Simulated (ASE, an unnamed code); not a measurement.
# CdS(110)/AlN(11-20) interface (296 atoms): cost and accuracy of settings

One fixed geometry of CdS(110)/AlN(11-20) interface (296 atoms) is solved on a ladder of settings. A setting counts as converged where the r.m.s. difference of forces stays under 1 % of the r.m.s. force.

Main program and level: unnamed code; Kohn-Sham DFT, PBE, PAW (set soft_2), plane waves.

### 1. The starting structure

The cell holds 296 atoms: 36 Cd, 36 S, 112 Al and 112 N. Cell: a = 10.077 Å, b = 21.377 Å, c = 21.617 Å, α = 90.0°, β = 90.0°, γ = 90.0°. It derives from CdS and AlN. Zinc-blende CdS(110), 4 repeat layers, 9 surface cells, strained +0.00 and +0.00 %; wurtzite AlN(11-20), 7 layers, 8 cells, +1.14 and -0.85 %; outer planes 3.06 Å apart and 3.06 Å at the second interface of the periodic stack; not relaxed, displaced by a Gaussian of 0.02 Å. Regions: CdS, 72 atoms (36 Cd and 36 S); AlN, 224 atoms (112 Al and 112 N).

Before any run, some limits are plain. The host structure and its lattice constant were typed by rule, without a check against the phase diagram. Only the Γ point is sampled, in a cell whose shortest periodic width is 10 Å.

### 2. Plane-wave single point

The first run fixes the reference, at a cutoff of 420 eV.

Input file input.yaml:

```yaml
crystal:
  lattice:
    - [10.0771, 0.0, 0.0]
    - [0.0, 21.3767, 0.0]
    - [0.0, 0.0, 21.61665]
  atoms:
    - { symbol: Cd, position: [0.66633, 0.88666, 0.99916] }
    - { symbol: S, position: [0.08147, 0.77462, 0.99889] }
    - { symbol: Cd, position: [0.99877, 0.83332, 0.09408] }
    - { symbol: S, position: [0.74808, 0.83306, 0.09439] }
    - { symbol: Cd, position: [0.66628, 0.88717, 0.19029] }
    - { symbol: S, position: [0.08515, 0.7794, 0.19007] }
    - { symbol: Cd, position: [0.00082, 0.83373, 0.28705] }
    - { symbol: S, position: [0.75158, 0.83216, 0.28593] }
    - { symbol: Cd, position: [0.33344, 0.77614, 4.0e-05] }
    - { symbol: S, position: [0.74915, 0.66623, 0.00038] }
    - { symbol: Cd, position: [0.66703, 0.72042, 0.0958] }
    - { symbol: S, position: [0.41541, 0.71956, 0.09336] }
    - { symbol: Cd, position: [0.33685, 0.77645, 0.1908] }
    - { symbol: S, position: [0.74769, 0.66693, 0.18794] }
    - { symbol: Cd, position: [0.6658, 0.72138, 0.28583] }
    - { symbol: S, position: [0.415, 0.72033, 0.28463] }
    - { symbol: Cd, position: [0.00043, 0.66517, 0.99994] }
    - { symbol: S, position: [0.41967, 0.556, 0.99871] }
    - { symbol: Cd, position: [0.33337, 0.60908, 0.09404] }
    - { symbol: S, position: [0.08395, 0.61024, 0.09473] }
    - { symbol: Cd, position: [0.00073, 0.66596, 0.19146] }
    - { symbol: S, position: [0.4208, 0.55362, 0.1906] }
    - { symbol: Cd, position: [0.33606, 0.61152, 0.28493] }
    - { symbol: S, position: [0.08477, 0.61079, 0.28603] }
    - { symbol: Cd, position: [0.66907, 0.554, 0.00036] }
    - { symbol: S, position: [0.08392, 0.44464, 0.99999] }
    - { symbol: Cd, position: [0.9993, 0.50014, 0.09581] }
    - { symbol: S, position: [0.75051, 0.49759, 0.09546] }
    - { symbol: Cd, position: [0.66837, 0.55462, 0.18968] }
    - { symbol: S, position: [0.08431, 0.4442, 0.19125] }
    - { symbol: Cd, position: [0.00557, 0.49991, 0.28568] }
    - { symbol: S, position: [0.75339, 0.50043, 0.28569] }
    [... 258 atom lines left out ...]
    - { symbol: Al, position: [0.27887, 0.72782, 0.78685] }
    - { symbol: "N", position: [0.22284, 0.81121, 0.78662] }
    - { symbol: Al, position: [0.02963, 0.93589, 0.85901] }
    - { symbol: "N", position: [0.471, 0.85315, 0.85955] }
    - { symbol: Al, position: [0.28134, 0.8518, 0.85795] }
    - { symbol: "N", position: [0.22181, 0.93665, 0.85829] }
kpoints:
  mp_grid: { grid: [1, 1, 1] }
hamiltonian:
  xc: pbe
scf:
  occupations: { method: fermi_dirac, width: 0.025 }
output:
  forces: true
  stress: true
  populations: true
  dos:
    method: { smearing: { sigma: 0.08 } }
    de: 0.1
    projected:
      site_lists:
        Al: [Al]
        Cd: [Cd]
        "N": ["N"]
        S: [S]
        CdS: [0, 1, 2, 3, 4, 5, 6, 7, 8, 9, 10, 11, 12, 13, 14, 15, 16, 17, 18, 19, 20, 21, 22, 23, 24, 25, 26, 27, 28, 29, 30, 31, 32, 33, 34, 35, 36, 37, 38, 39, 40, 41, 42, 43, 44, 45, 46, 47, 48, 49, 50, 51, 52, 53, 54, 55, 56, 57, 58, 59, 60, 61, 62, 63, 64, 65, 66, 67, 68, 69, 70, 71]
  eigenvalues: true
  write_density: true
  write_potential: true
  volumetric_format: npy
```

Launch:

```
> dft run input.yaml --threads 4 --pin off --max-ram 15872MiB --backend cpu --events-out ev --progress --plain --runs-dir out
```

Numbers of over 12 decimals in the logs are rounded to 6 here.

What it wrote:

```text
Engine: dft, aarch64-unknown-linux-gnu
Pseudopotentials: kind: paw
Pseudopotential: Cd, paw, valence charge 20, recommended cutoff 420 eV (normal), Cd.paw
Pseudopotential: S, paw, valence charge 6, recommended cutoff 420 eV (normal), S.paw
Pseudopotential: Al, paw, valence charge 3, recommended cutoff 420 eV (normal), Al.paw
Pseudopotential: N, paw, valence charge 5, recommended cutoff 420 eV (normal), N.paw
[... 5 lines on functional and potentials left out ...]
Crystal: 296 atoms, lattice volume = 4656.554 Å³
Basis set: ecut = 420 eV, 90987 PW (Γ), exchange–correlation on 144×288×300 points (8 copies of the dense FFT grid, shifted against one another)
Bands: 1212, of which v1, the nominal top of the filled ones, is band 916 counted from 1 (915 counted from 0)
Symmetry: 1 space group operations
Space group: P1 (ITA 1), of the structure as read, at distance tolerance 1.7e-4 Å
k-points: 1
[... 9 lines on functional and potentials left out ...]
Initial density: superposition of atomic densities (neutral atoms: chi_scale 0, normalization atom), corrected by the library's trained network
Initial wavefunctions: pseudopotential atomic-orbital guess
Functional: x = pbe(κ = 0.804, μ = 0.219515), c = pbe(β = 0.066725)
SCF iter   1: F=—  HF=-433111.553778 eV  |F-HF|=—  |Δ(HF+E_count)|=         —  Δρ=2.76e-3  dr2=1.48e0  ethr=1.77e-3  ⟨swp⟩=6.0  Hψ=5138  notcnv=0  defer=184
preconditioner: auto → Resta (q_TF=auto, 2.335 Å⁻¹)  ε∞=4.4  [insulator: Δε(μ)=0.794 eV  Ē_g=11.552 eV  σ=0.025 eV  W_gap=1.00  n_scr=992 (ndim 8)  ℏωp=21.4 eV  f_vac=0.062  D(μ)=0.00/eV (n_scr^D=0)  ε∞_Penn≈4.4]
SCF iter   2: F=—  HF=-433111.321779 eV  |F-HF|=—  |Δ(HF+E_count)|=   2.32e-1  Δρ=1.58e-3  dr2=2.40e-1  ethr=8.06e-5  ⟨swp⟩=2.0  Hψ=1507  notcnv=0  defer=288
SCF iter   3: F=—  HF=-433111.296242 eV  |F-HF|=—  |Δ(HF+E_count)|=   2.55e-2  Δρ=8.74e-4  dr2=6.63e-2  ethr=1.31e-5  ⟨swp⟩=2.0  Hψ=1617  notcnv=0  defer=288
SCF iter   4: F=—  HF=-433111.290334 eV  |F-HF|=—  |Δ(HF+E_count)|=   5.91e-3  Δρ=3.93e-4  dr2=1.05e-2  ethr=3.62e-6  ⟨swp⟩=2.0  Hψ=1618  notcnv=0  defer=288
SCF iter   5: F=—  HF=-433111.291205 eV  |F-HF|=—  |Δ(HF+E_count)|=   8.71e-4  Δρ=1.85e-4  dr2=2.33e-3  ethr=5.72e-7  ⟨swp⟩=2.0  Hψ=1616  notcnv=0  defer=288
SCF iter   6: F=—  HF=-433111.291720 eV  |F-HF|=—  |Δ(HF+E_count)|=   5.16e-4  Δρ=7.32e-5  dr2=3.77e-4  ethr=1.27e-7  ⟨swp⟩=2.0  Hψ=1637  notcnv=0  defer=288
SCF iter   7: F=—  HF=-433111.292107 eV  |F-HF|=—  |Δ(HF+E_count)|=   3.86e-4  Δρ=4.57e-5  dr2=1.33e-4  ethr=2.06e-8  ⟨swp⟩=2.0  Hψ=1615  notcnv=0  defer=288
SCF iter   8: F=—  HF=-433111.294633 eV  |F-HF|=—  |Δ(HF+E_count)|=   2.53e-3  Δρ=1.48e-5  dr2=1.66e-5  ethr=7.29e-9  ⟨swp⟩=2.0  Hψ=1903  notcnv=0  defer=288
SCF iter   9: F=—  HF=-433111.304294 eV  |F-HF|=—  |Δ(HF+E_count)|=   9.66e-3  Δρ=1.08e-5  dr2=5.83e-6  ethr=9.05e-10  ⟨swp⟩=3.0  Hψ=1697  notcnv=0  defer=288
SCF iter  10: F=—  HF=-433111.304297 eV  |F-HF|=—  |Δ(HF+E_count)|=   2.96e-6  Δρ=5.83e-6  dr2=1.86e-6  ethr=3.18e-10  ⟨swp⟩=2.0  Hψ=1615  notcnv=0  defer=288
SCF iter  11: F=—  HF=-433111.304298 eV  |F-HF|=—  |Δ(HF+E_count)|=   8.83e-7  Δρ=2.82e-6  dr2=4.79e-7  ethr=1.02e-10  ⟨swp⟩=2.0  Hψ=1663  notcnv=0  defer=288
SCF iter  12: F=-433111.304298 eV  HF=-433111.304298 eV  |F-HF|=2.33e-8  |Δ(HF+E_count)|=   4.27e-8  Δρ=9.70e-7  dr2=4.57e-8  ethr=5.46e-12  ⟨swp⟩=21.0  Hψ=10535  notcnv=0
SCF 1 converged in 12 iterations: F = -433111.304298 eV  dr2 = 4.57e-8
  greatest PAW one-centre occupation: 1.000 electrons in one spin orbital (limit 2), on the Cd atom at site 58 (counted from 0), in its partial waves of l = 0
SCF converged after 12 iterations
Free energy (F): -433111.304298 eV
Harris-Foulkes:  -433111.304298 eV  (|F-HF|=2.33e-8)
Internal energy: -433111.304289 eV  (E = F + TS)
E sigma→0 (E₀):  -433111.304293 eV
Entropy (-TS):   -0.000009 eV (-0.000 meV/atom)
Fermi energy:    6.582184 eV
--- Per-component energies (eV) ---
  E_band       = -18814.531056
  E_kinetic    = 39616.159591
  E_local      = -223313.068278  (includes V_loc(G=0)·N_el)
  E_nonlocal   = 8440.090958
  E_hartree    = 100863.155257
  E_xc         = -21159.105804
  E_vxc        = -23075.862322  (∫ρ·V_xc dr)
  E_paw        = -235245.090105  (= ΣΔE_a)
  E_vpaw       = -22208.178140  (= ΣTr[D̂ρ^β])
  E_aug_tail   = 0.011337  (compensation charges beyond the density's cutoff)
  E_ewald      = -102313.457245
  E_smearing   = -0.000009  (= −TS)
  E_closure    = -0.000000  (closes the sum)
  Σ components = -433111.304298   (vs F -433111.304298, Δ=0.00e0)
--- Forces (eV/Å), atoms counted from 1 ---
  atom   1  Cd    -0.29237712     0.88787740     0.23823961
  atom   2  S      0.34471795     0.02014025    -0.67043261
  atom   3  Cd     0.04359076    -0.31090176    -0.17926589
  atom   4  S      0.16053552    -0.33712779    -0.23105461
  atom   5  Cd    -0.04988022     0.23944461     0.16355571
  atom   6  S      0.01857336    -0.41019478     0.42176530
  atom   7  Cd    -0.20256427     0.49276251     0.00680399
  atom   8  S      0.08563225    -0.33877275     1.13360379
  atom   9  Cd    -0.46299843     0.47226615     0.27020381
  atom  10  S      0.16214165    -0.46244349    -0.34889353
  atom  11  Cd    -0.08211677     0.11271867    -0.45105254
  atom  12  S      0.18250807     0.05085191    -0.05625020
  atom  13  Cd    -0.09659724    -0.04495795    -0.20509655
  atom  14  S      0.40416688    -0.34567206     0.92768244
[...]
atom 295  Al     1.03297072     2.16920873    -0.29271816
  atom 296  N     -1.22728983    -0.64035176     0.44315817
  max |Σ_I F_I| component: 6.74e-4 eV/Å
--- Stress (GPa, compression-positive) ---
       -2.835188       0.098558       0.155731
        0.098557       1.810111      -0.143780
        0.155734      -0.143779       0.786352
  P = ⅓ Tr σ = -0.0796 GPa (-0.796 kbar)
--- Band table (eV) ---
  k-point 0: bands = ["-95.8465", "-95.8206", "-95.7974", "-95.7857", [... 1196 levels ...], "14.1288", "14.1384", "14.1458", "14.1569", "14.1769", "14.1808", "14.1979", "14.2051", "14.2206", "14.2288", "14.2488", "14.2611"]
--- Löwdin populations: 296 sites ---
  site symbol       q [e]
     0     Cd     18.7564
     1      S      6.9363
     2     Cd     18.7234
[...]
295      N      5.9606
  spilling = 0.008011 (of n_electrons = 1832.000000)
```

Wall time 8.5 min (4 threads of Arm Neoverse V1, shared host); peak memory 9.2 GiB.

The program notes that it cut back its work space to fit the memory limit.

Read from the output:

| Quantity | Value |
| --- | --- |
| free energy | -433111.3043 eV |
| free energy per atom | -1463.2139 eV/atom |
| SCF cycles | 12 |
| pressure | -0.07958 GPa |
| r.m.s. force component | 0.6629 eV/Å |
| longest force | 2.703 eV/Å |
| Fermi energy | 6.582 eV |
| gap (highest filled to lowest empty level) | 0.5997 eV |
| spilling of the projection | 0.008011 |

The r.m.s. force component of 0.66 eV/Å and the pressure of -0.080 GPa set the scale for the differences below.

### 3. Support functions low

The cell is solved in localised support functions.

This step: Kohn-Sham DFT, PBE, PAW (set soft_2), localised support functions (low) (unnamed code).

input.yaml, the sections that differ from step 2:

```yaml
scf:
  occupations: { method: fermi_dirac, width: 0.025 }
  eigensolver: { kind: { support_functions: { accuracy: low } } }
  mixing: { beta: 0.2 }
  max_iter: 150
output:
  forces: true
  stress: true
  populations: true
  dos:
    method: { smearing: { sigma: 0.08 } }
    de: 0.1
    projected:
      site_lists:
        Al: [Al]
        Cd: [Cd]
        "N": ["N"]
        S: [S]
        CdS: [0, 1, 2, 3, 4, 5, 6, 7, 8, 9, 10, 11, 12, 13, 14, 15, 16, 17, 18, 19, 20, 21, 22, 23, 24, 25, 26, 27, 28, 29, 30, 31, 32, 33, 34, 35, 36, 37, 38, 39, 40, 41, 42, 43, 44, 45, 46, 47, 48, 49, 50, 51, 52, 53, 54, 55, 56, 57, 58, 59, 60, 61, 62, 63, 64, 65, 66, 67, 68, 69, 70, 71]
# crystal, kpoints, hamiltonian: as in step 2
```

What it wrote:

```text
Warning: scf.eigensolver.kind.support_functions: disabling space-group detection — the functions' gradient is summed over unrotated k-points, so no spatial operation reduces the k-mesh or symmetrises the density; time reversal is kept, so that k and −k are solved as one point where they differ and the mesh holds both, and exact exchange and, on two spinor components, a DFT+U term hold to it where the run has them: [...]
settings of this run that can trade accuracy for cost: scf.eigensolver.kind.support_functions; scf.eigensolver.kind.support_functions.accuracy: low [...]
[...]
Crystal: 296 atoms, lattice volume = 4656.554 Å³
Basis set: ecut = 420 eV, 90987 PW (Γ), exchange–correlation on 144×288×300 points (8 copies of the dense FFT grid, shifted against one another)
Bands: 1100, of which v1, the nominal top of the filled ones, is band 916 counted from 1 (915 counted from 0)
Symmetry: 1 space group operations
k-points: 1
[...]
SCF iter   1: F=—  HF=-433124.307847 eV  |F-HF|=—  |Δ(HF+E_count)|=         —  Δρ=9.93e-2  dr2=6.10e2  ethr=1.00e-1
[...]
SCF iter  17: F=—  HF=-433111.964736 eV  |F-HF|=—  |Δ(HF+E_count)|=   3.04e-3  Δρ=4.71e-5  dr2=1.31e-4  ethr=1.16e-8  κ⁻¹=6.4e-5(r=7)
SCF iter  18: F=-433111.970353 eV  HF=-433111.970327 eV  |F-HF|=2.64e-5  |Δ(HF+E_count)|=   5.59e-3  Δρ=3.75e-5  dr2=5.56e-5  ethr=7.16e-9
SCF 1 converged in 18 iterations: F = -433112.062264 eV  dr2 = 5.56e-5
[...]
output.dos: on the support functions the solved levels are converged up to 3.886 eV from the Fermi level, so that the curves end at 3.365 eV, below the run's highest bands: a larger scf.n_extra_bands or scf.max_iter (beside forces or a stress its default or more) can extend them
the matrices among the support functions were diagonalised in the basis of the SCF's bands, which misses a state that none of these holds: the run has no GPU that diagonalises such matrices
SCF converged after 18 iterations
Stability not checked: this state was not tested for a lower state beside it, because the mixer in use, unlike msr1, does not test its closes by its own steps (another_mixer; see scf.mixing.algorithm and scf.lower_state_search)
Free energy (F): -433112.062264 eV
[...]
Internal energy: -433112.062255 eV  (E = F + TS)
E sigma→0 (E₀):  -433112.062259 eV
Entropy (-TS):   -0.000009 eV (-0.000 meV/atom)
Fermi energy:    6.582336 eV
[...]
Σ components = -433112.062264   (vs F -433112.062264, Δ=0.00e0)
--- Forces (eV/Å), atoms counted from 1 ---
  atom   1  Cd    -0.29203161     0.88847292     0.23860411
  atom   2  S      0.34520509     0.01931232    -0.66920289
  atom   3  Cd     0.04445219    -0.31098534    -0.17913768
  atom   4  S      0.16067621    -0.33737500    -0.23067063
[...]
atom 296  N     -1.22860647    -0.64121335     0.44113705
  max |Σ_I F_I| component: 6.76e-2 eV/Å
--- Stress (GPa, compression-positive) ---
       -2.838210       0.097818       0.155848
        0.097816       1.807711      -0.143740
        0.155850      -0.143741       0.791085
  P = ⅓ Tr σ = -0.0798 GPa (-0.798 kbar)
--- Band table (eV) ---
[...]
guard bands above this table: 118 of the run's 1100 bands (output.publish_guard_bands: true publishes all)
--- Löwdin populations: 296 sites ---
  site symbol       q [e]
     0     Cd     18.7563
     1      S      6.9365
     2     Cd     18.7233
[...]
295      N      5.9599
  spilling = 0.008024 (of n_electrons = 1832.000000)
[...]
```

Elapsed: 9.7 min, on 4 threads; peak memory 7.5 GiB.

The program notes that the band table was not solved further than the SCF left it and it switched symmetry off.

Keys that differ from the reference: support_functions.accuracy = "low", scf.max_iter = 150 and scf.mixing.beta = 0.2.

Forces differ from the reference by 0.67 meV/Å r.m.s., 0.10 % of their size, well within a tolerance of 1 %; the energy by -2.6 meV/atom.

### 4. Functional revPBE

This functional strengthens the gradient correction of exchange, which tends to weaken binding against PBE.

This step: Kohn-Sham DFT, revPBE, PAW (set soft_2), plane waves (unnamed code).

input.yaml, the sections that differ from step 3:

```yaml
hamiltonian:
  xc: revpbe
scf:
  occupations: { method: fermi_dirac, width: 0.025 }
output:
  forces: true
  stress: true
  populations: true
  dos:
    method: { smearing: { sigma: 0.1 } }
    de: 0.1
    projected:
      site_lists:
        Al: [Al]
        Cd: [Cd]
        "N": ["N"]
        S: [S]
        CdS: [0, 1, 2, 3, 4, 5, 6, 7, 8, 9, 10, 11, 12, 13, 14, 15, 16, 17, 18, 19, 20, 21, 22, 23, 24, 25, 26, 27, 28, 29, 30, 31, 32, 33, 34, 35, 36, 37, 38, 39, 40, 41, 42, 43, 44, 45, 46, 47, 48, 49, 50, 51, 52, 53, 54, 55, 56, 57, 58, 59, 60, 61, 62, 63, 64, 65, 66, 67, 68, 69, 70, 71]
  eigenvalues: true
# crystal, kpoints: as in step 3
```

What it wrote:

```text
[...]
Crystal: 296 atoms, lattice volume = 4656.554 Å³
Basis set: ecut = 420 eV, 90987 PW (Γ), exchange–correlation on 144×288×300 points (8 copies of the dense FFT grid, shifted against one another)
Bands: 1212, of which v1, the nominal top of the filled ones, is band 916 counted from 1 (915 counted from 0)
Symmetry: 1 space group operations
[...]
k-points: 1
[...]
SCF iter   1: F=—  HF=-433768.890009 eV  |F-HF|=—  |Δ(HF+E_count)|=         —  Δρ=3.85e-3  dr2=2.05e0  ethr=1.77e-3  ⟨swp⟩=6.0  Hψ=5138  notcnv=0  defer=185
[...]
SCF iter  12: F=—  HF=-433768.526814 eV  |F-HF|=—  |Δ(HF+E_count)|=   3.00e-7  Δρ=1.36e-6  dr2=1.01e-7  ethr=6.04e-11  ⟨swp⟩=2.0  Hψ=1615  notcnv=0  defer=288
SCF iter  13: F=-433768.526814 eV  HF=-433768.526814 eV  |F-HF|=1.64e-8  |Δ(HF+E_count)|=   1.61e-7  Δρ=1.15e-6  dr2=8.16e-8  ethr=5.46e-12  ⟨swp⟩=20.0  Hψ=7083  notcnv=0
SCF 1 converged in 13 iterations: F = -433768.526814 eV  dr2 = 8.16e-8
[...]
SCF converged after 13 iterations
Free energy (F): -433768.526814 eV
[...]
Internal energy: -433768.526810 eV  (E = F + TS)
E sigma→0 (E₀):  -433768.526812 eV
Entropy (-TS):   -0.000004 eV (-0.000 meV/atom)
Fermi energy:    6.714124 eV
[...]
Σ components = -433768.526814   (vs F -433768.526814, Δ=0.00e0)
--- Forces (eV/Å), atoms counted from 1 ---
  atom   1  Cd    -0.27051631     0.86099691     0.18929721
  atom   2  S      0.32905301     0.04868680    -0.72396705
  atom   3  Cd     0.04184749    -0.31655925    -0.19001541
  atom   4  S      0.15854141    -0.33721824    -0.23605893
[...]
atom 296  N     -1.20891133    -0.58906363     0.57041511
  max |Σ_I F_I| component: 8.06e-4 eV/Å
--- Stress (GPa, compression-positive) ---
       -0.902490       0.122853       0.160457
        0.122850       3.809031      -0.149142
        0.160459      -0.149141       2.688189
  P = ⅓ Tr σ = 1.8649 GPa (18.649 kbar)
--- Band table (eV) ---
[...]
--- Löwdin populations: 296 sites ---
  site symbol       q [e]
     0     Cd     18.7472
     1      S      6.9510
     2     Cd     18.7149
[...]
295      N      5.9710
  spilling = 0.007968 (of n_electrons = 1832.000000)
```

Elapsed: 8.2 min, on 4 threads; peak memory 9.2 GiB.

Forces differ from the reference by 29 meV/Å r.m.s., 4.4 % of their size; the pressure by +1.9 GPa and the gap by +0.044 eV.

(Continued in part 2 of 3.)

[Logs are printed without paths, hosts, clocks, repeated set-up lines and the standing remarks that a program may print on its own settings, such as how far it seeks lower states.]

[Hosts, paths, dates, database ids (printed as entryN), source tags and the programs' standing remarks are cut or masked in the printed files.]
